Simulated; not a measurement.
# GeH (chair-type functionalised monolayer): the gap up the ladder of methods, part 2 of 2

What gap does each level of theory give for GeH (chair-type functionalised monolayer), and in what time?

Density functionals, hybrids and G0W0, plane waves, PAW. Known limits of the many-body steps: finite bands, screening cutoff and k mesh; no spin-orbit coupling in G0W0; screening cutoff under 40 eV in some runs; crude mesh.

So far. Step 5 (HSE06 on the 6×6×1 mesh): Over mesh and listed points the gap is 2.171 eV, direct, at k = Γ. HSE06 against LDA: 2.171 − 1.245 = +0.926 eV, with the same mesh, files and cutoff, and both edges at the same k points. Step 6 (PBE0 on the 6×6×1 mesh): Over mesh and listed points the gap is 2.799 eV, direct, at k = Γ. PBE0 against HSE06: 2.799 − 2.171 = +0.628 eV, with the same mesh, files and cutoff, and both edges at the same k points.

In doubt: masses and optical values from hybrid runs of this build are listed as unsure (step 8), which bears on the screening that GW takes from such a start.

### 7. G0W0@LDA, 6×6×1 mesh, 1098 empty bands, screening to 110 eV, PAW set soft_1 files

G0W0 replaces the xc potential by a self-energy built once from the orbitals of the start. Levels are corrected in the window of bands that the input names, at points of the mesh.

This step: G0W0 on LDA, plane waves, PAW; PAW set soft_1.

Contents of input.yaml:

```yaml
crystal:
  lattice:
    - [3.9656224036, 0.0, 0.0]
    - [-1.9828112018, 3.4343297434, 0.0]
    - [0.0, 0.0, 30.8]
  atoms:
    - { symbol: Ge, position: [0.3333333333, 0.6666666667, 0.5118603261] }
    - { symbol: Ge, position: [0.6666666667, 0.3333333333, 0.4881396739] }
    - { symbol: H, position: [0.3333333333, 0.6666666667, 0.5618823602] }
    - { symbol: H, position: [0.6666666667, 0.3333333333, 0.4381176398] }
  periodic: [true, true, false]
kpoints:
  mp_grid: { grid: [6, 6, 1] }
hamiltonian:
  xc: lda
  pseudopotentials: { kind: paw, paw: { folder: soft_1 }, xc_functional: pbe }
scf:
  occupations: { method: fixed }
  convergence: { dr2_threshold: 1.0e-10 }
gw:
  n_empty_bands: 1098
  ecut_chi: 110.0
  qp_bands: [v2, c2]
  qp_kpoints: band_edges
  screening: { model: contour_deformation }
```

The run is started by

```bash
> dft run input.yaml --threads 2 --pin off --max-ram 73728MiB --backend cuda --events-out ev --progress --plain --runs-dir out --devices 1 --max-vram 13GiB
```

Numbers of over 12 decimals in the logs are rounded to 6 here.

The log of the run:

```text
GPUs: using 1 of 1 available (devices: 1).
[...]
GPU FFT provider: cuFFT
GPU libraries: cuBLAS 13.8.2, cuFFT 12.4.0, cuSOLVER 12.3.4
Crystal: 4 atoms, lattice volume = 419.473 Å³
Basis set: ecut = 420 eV, 8275 PW (Γ)
Bands: 19, of which v1, the nominal top of the filled ones, is band 15 counted from 1 (14 counted from 0)
Symmetry: 12 space group operations
[...]
k-points: 7 of 36
[...]
3    17     -1.3654    -4.6325    -3.5210    -8.6741  0.7223    -0.8231    -0.8449  root
     4    14     -7.5817   -16.1074     2.4722   -12.6644  0.6778    -8.6768    -8.5525  root ?
     4    15     -6.6736   -14.9029     1.2486   -13.1053  0.6871    -7.2499    -7.2225  root
     4    16     -1.2436    -5.5311    -3.4819    -9.5489  0.7241    -0.6823    -0.7076  root
     4    17     -1.0681    -8.5797    -4.1981   -13.4188  0.6915    -0.3855    -0.4272  root
[key lines of the parts left out:]
SCF converged after 9 iterations
Free energy (F): -8462.045873 eV
Fermi energy:    -4.967574 eV
```

Elapsed: 38 s, on 1 × NVIDIA H100 80GB HBM3 (shared by 6 runs) with 2 threads of AMD EPYC 7R13 (Zen 3), shared host; peak memory 3.7 GiB; 54 s of CPU time.

Numbers from this step:

```yaml
bands_summed: 1113
plane_waves_in_the_screening_matrix: 1115
g0w0_gap_over_the_corrected_points: 2.391 eV
k_of_the_valence_top: 0, 0, 0
k_of_the_conduction_bottom: 0, 0, 0
starting_gap_on_the_mesh: 1.245 eV
z_at_the_valence_top: 0.7037
z_at_the_conduction_bottom: 0.7138
least_direct_g0w0_gap_over_the_corrected_points: 2.391 eV
```

Over 5 of 7 irreducible mesh points the G0W0 gap is 2.391 eV, direct, at k = Γ. The LDA gap of this run on the mesh is 1.245 eV. The two states that bound the G0W0 gap lie that far apart at the start, so the correction of the gap is 2.391 − 1.245 = +1.146 eV. The program marks 3 of the 20 corrected levels as in doubt (energies apart, Σc rises), neither edge state among them.

### 8. G0W0@HSE06, 6×6×1 mesh, 510 empty bands, screening to 66 eV, PAW set soft_1 files

This step: G0W0 on HSE06, plane waves, PAW; PAW set soft_1.

input.yaml, the sections that differ from step 7:

```yaml
hamiltonian:
  xc: hse06
  pseudopotentials: { kind: paw, paw: { folder: soft_1 } }
scf:
  occupations: { method: fixed }
gw:
  n_empty_bands: 510
  ecut_chi: 66.0
  qp_bands: [v2, c2]
  qp_kpoints: band_edges
  screening: { model: contour_deformation }
# crystal, kpoints: as in step 7
```

The log of the run:

```text
GPUs: using 1 of 1 available (devices: 1).
[...]
GPU FFT provider: cuFFT
GPU libraries: cuBLAS 13.8.2, cuFFT 12.4.0, cuSOLVER 12.3.4
Crystal: 4 atoms, lattice volume = 419.473 Å³
Basis set: ecut = 420 eV, 8275 PW (Γ)
Bands: 19, of which v1, the nominal top of the filled ones, is band 15 counted from 1 (14 counted from 0)
Symmetry: 12 space group operations
[...]
k-points: 7 of 36
[...]
1    16     -1.8555    -8.2666    -3.0868   -11.9104  0.7803    -1.2893    -1.2985  root
     1    17     -0.5396    -2.6474    -2.0580    -5.1128  0.8382    -0.1280    -0.1321  root
[...]
3    14     -8.4906   -16.2747     2.1673   -13.4381  0.7488    -9.1754    -9.1600  root
     3    15     -6.9899   -15.3645     1.2773   -13.6518  0.7594    -7.4310    -7.4254  root
     3    16     -2.4856    -7.7932    -3.0474   -11.3356  0.7822    -1.9836    -1.9906  root
     3    17     -0.7467    -4.3287    -2.9741    -7.7167  0.7966    -0.3279    -0.3329  root
[key lines of the parts left out:]
Free energy (F): -8623.143302 eV
Fermi energy:    -5.217349 eV
```

Run time: 62 s. Hardware: 1 × NVIDIA H100 80GB HBM3 (shared by 6 runs) with 2 threads; peak memory 2.4 GiB.

Numbers from this step:

```yaml
bands_summed: 525
plane_waves_in_the_screening_matrix: 539
g0w0_gap_over_the_corrected_points: 3.246 eV
k_of_the_valence_top: 0, 0, 0
k_of_the_conduction_bottom: 0, 0, 0
starting_gap_on_the_mesh: 2.171 eV
z_at_the_valence_top: 0.7746
z_at_the_conduction_bottom: 0.7837
least_direct_g0w0_gap_over_the_corrected_points: 3.246 eV
```

Over 4 of 7 irreducible mesh points the G0W0 gap is 3.246 eV, direct, at k = Γ. The HSE06 gap of this run on the mesh is 2.171 eV. The two states that bound the G0W0 gap lie that far apart at the start, so the correction of the gap is 3.246 − 2.171 = +1.075 eV. G0W0@HSE06 against G0W0@LDA with 525 bands (a further run, in the table below): 3.246 − 2.370 = +0.876 eV, with the same mesh, files and cutoffs, and both edges at the same k points. The program doubts an edge level of G0W0@LDA with 525 bands (6×6×1, soft_1 PAW).

### 9. Gap and time by level

Each gap is the least one over the points named; times are wall times on shared hosts, not benchmarks. A G0W0 time includes the run's own self-consistent start. Runs with listed points see these and the mesh alone, so an edge that moves elsewhere is missed. Rows marked * are further runs, not shown as steps, whose inputs differ from the G0W0 step on the same start in the columns given; solver thresholds can differ too. Rows marked ? have an edge level that the program doubts.

```tsv
level	mesh	files, cutoff	bands summed, screening	points	gap (eV)	valence top	conduction bottom	least direct gap (eV)	time
LDA	6×6×1	soft_1 PAW, 420 eV	-	mesh and path	1.245	Γ	Γ	1.245	6.8 s
LDA+SOC	6×6×1	soft_1 PAW, 420 eV	-	mesh and path	1.145	Γ	Γ	1.145	7.5 s
r2SCAN	6×6×1	soft_1 PAW, 500 eV	-	mesh and listed points	1.729	Γ	Γ	1.729	6 s
HSE06	6×6×1	soft_1 PAW, 420 eV	-	mesh and listed points	2.171	Γ	Γ	2.171	21 s
PBE0	6×6×1	soft_1 PAW, 420 eV	-	mesh and listed points	2.799	Γ	Γ	2.799	11 s
G0W0@LDA*?	6×6×1	soft_1 PAW, 420 eV	195, 33 eV	5 of 7 irreducible mesh points	2.161	Γ	Γ	2.161	9 s
G0W0@LDA*?	6×6×1	soft_1 PAW, 420 eV	525, 66 eV	5 of 7 irreducible mesh points	2.370	Γ	Γ	2.370	21 s
G0W0@LDA	6×6×1	soft_1 PAW, 420 eV	1113, 110 eV	5 of 7 irreducible mesh points	2.391	Γ	Γ	2.391	38 s
G0W0@LDA*	6×6×1	soft_1 PAW, 420 eV	2033, 165 eV	5 of 7 irreducible mesh points	2.341	Γ	Γ	2.341	2.1 min
G0W0@LDA*?	9×9×1	soft_1 PAW, 420 eV	525, 66 eV	6 of 12 irreducible mesh points	2.534	Γ	Γ	2.534	39 s
G0W0@LDA*	3×3×1	soft_1 PAW, 420 eV	525, 66 eV	2 of 3 irreducible mesh points	2.032	Γ	Γ	2.032	9.6 s
G0W0@HSE06	6×6×1	soft_1 PAW, 420 eV	525, 66 eV	4 of 7 irreducible mesh points	3.246	Γ	Γ	3.246	62 s
```

### 10. Results

```yaml
lda_over_mesh_and_path: 1.245 eV
lda_soc_over_mesh_and_path: 1.145 eV
r2scan_over_mesh_and_listed_points: 1.729 eV
hse06_over_mesh_and_listed_points: 2.171 eV
pbe0_over_mesh_and_listed_points: 2.799 eV
g0w0_lda_1113_bands_6x6x1_over_5_of_7_irreducible_mesh_points: 2.391 eV
g0w0_hse06_over_4_of_7_irreducible_mesh_points: 3.246 eV
known_limits: finite bands, screening cutoff and k mesh; no spin-orbit coupling in G0W0; screening cutoff under 40 eV in some runs; crude mesh
```

In words: The rows run from 1.145 eV (LDA+SOC) to 3.246 eV (G0W0@HSE06). They differ in mesh, plane-wave cutoff, bands and screening cutoff of G0W0 and the points over which the gap was sought as well as in level, so only pairs that share these are like for like. LDA+SOC against LDA: 1.145 − 1.245 = −0.100 eV, with the same mesh, set of files (read in its fully relativistic form for the spin-orbit run) and cutoff, and both edges at the same k points. HSE06 against LDA: 2.171 − 1.245 = +0.926 eV, with the same mesh, files and cutoff, and both edges at the same k points. PBE0 against HSE06: 2.799 − 2.171 = +0.628 eV, with the same mesh, files and cutoff, and both edges at the same k points. G0W0@HSE06 against G0W0@LDA with 525 bands: 3.246 − 2.370 = +0.876 eV, with the same mesh, files and cutoffs, and both edges at the same k points. The program doubts an edge level of G0W0@LDA with 525 bands (6×6×1, soft_1 PAW). G0W0@LDA (1113 bands, 6×6×1) moves the gap of its own start on the mesh by 2.391 − 1.245 = +1.146 eV, between the same two levels. Both edges that LDA shows over mesh and path lie at k points where levels were corrected. Levels at other points were not corrected, so a lower G0W0 gap elsewhere in the zone is not ruled out. G0W0@HSE06 moves the gap of its own start on the mesh by 3.246 − 2.171 = +1.075 eV, between the same two levels. Both edges that HSE06 shows over mesh and listed points lie at k points where levels were corrected. Levels at other points were not corrected, so a lower G0W0 gap elsewhere in the zone is not ruled out. What spin-orbit coupling does to the G0W0 levels was not computed, so no sum with the G0W0 gap is formed. For G0W0@LDA: from 195 bands and 33 eV to 2033 bands and 165 eV the gap moves by 2.341 − 2.161 = +0.180 eV (rung by rung 2.161, 2.370, 2.391, 2.341 eV); bands and screening cutoff rise together, so their parts are not told apart. An edge row is in doubt in the run with 525 bands, so no limit is drawn and it is not known. The other G0W0 rows are shown at one basis each (525 bands), so their distance from the limit is not known here. With the 9×9×1 mesh in place of the 6×6×1 mesh and all else as in the G0W0@LDA row with 525 bands, the gap differs by 2.534 − 2.370 = +0.164 eV, and that of the start by 1.250 − 1.245 = +0.005 eV. The program doubts an edge level of G0W0@LDA with 525 bands (9×9×1, soft_1 PAW). The program doubts an edge level of G0W0@LDA with 525 bands (6×6×1, soft_1 PAW). With the 3×3×1 mesh in place of the 6×6×1 mesh and all else as in the G0W0@LDA row with 525 bands, the gap differs by 2.032 − 2.370 = −0.338 eV, and that of the start by 1.206 − 1.245 = −0.039 eV. The program doubts an edge level of G0W0@LDA with 525 bands (6×6×1, soft_1 PAW). For G0W0@LDA (1113 bands, 6×6×1): the program marks 3 of the 20 corrected levels as in doubt (energies apart, Σc rises), neither edge state among them. The G0W0 runs are scalar-relativistic. G0W0 is shown with one set of atomic data (soft_1 PAW), so the error from the files is not known here. A screening cutoff under 40 eV is crude: G0W0@LDA with 195 bands at 33 eV. The 3×3×1 mesh is crude for this cell: the images of its supercell lie only 12 Å apart.

[Paths, hosts, dates, memory and timing lines, banners, echoed tables and standing remarks are left out of the program output.]

[Logs are printed without paths, hosts, clocks, repeated set-up lines and the standing remarks that a program may print on its own settings, such as how far it seeks lower states.]

[Runs of the session that timed out or met a known fault of the program may be left out.]

[Cells called generated may have been cut or substituted from an entry of the Crystallography Open Database or the Materials Project.]

[Hosts, paths, dates, database ids (printed as entryN), source tags and the programs' standing remarks are cut or masked in the printed files.]
